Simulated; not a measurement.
Computed results, one entry a study.

Simulated STM of Pb(321). The cell holds 14 atoms: 14 Pb. Its edges and angles: a = 6.062 Å, b = 7.827 Å, c = 25.599 Å, α = 90.0°, β = 90.0°, γ = 105.0°. Vacuum lies along c. The calculation used plane-wave DFT, PBE, built-in PAW; Tersoff-Hamann images (and 1 further level or step), with cutoff 420 eV, 10×8×1 k-mesh, Fermi-Dirac occupations, smearing width 0.05 eV, surface Pb(321), biases (-0.2, -0.7, -1.5, 0.2, 0.7, 1.5) V, heights (3.5) Å in one of its runs. The work function is 3.73 eV. The filled states, sample bias -0.2 V, setpoint the mean density at 3.5 Å are corrugation 1.4 Å, highest over Pb, the filled states, sample bias -0.7 V, setpoint the mean density at 3.5 Å are corrugation 1.3 Å, highest over Pb and the filled states, sample bias -1.5 V, setpoint the mean density at 3.5 Å are corrugation 1.4 Å, highest over Pb. The empty states, sample bias +0.2 V, setpoint the mean density at 3.5 Å are corrugation 1.2 Å, highest over Pb. The empty states, sample bias +0.7 V, setpoint the mean density at 3.5 Å are corrugation 1.2 Å, highest over Pb and the empty states, sample bias +1.5 V, setpoint the mean density at 3.5 Å are corrugation 1.3 Å, highest over Pb. It took 4 runs, 31 min in all on 4 threads of Arm Neoverse N1, shared host (the runs of this entry). The bright spots lie over Pb in the filled states and over Pb in the empty states, with corrugations from 1.2 to 1.4 Å. Between 3 and 5 Å the density falls as exp(−2κz) with κ from 0.91 to 1.12 Å⁻¹, so the current drops by a factor of 6.2 to 9.5 per ångström. The program's warnings: xc potential rough in thin density. The in-plane cell was held at the value typed in, not relaxed. Spin-orbit coupling is left out, which matters for the bands of elements this heavy.

[Hosts, paths, dates, database ids (printed as entryN), source tags and the programs' standing remarks are cut or masked in the printed files.]
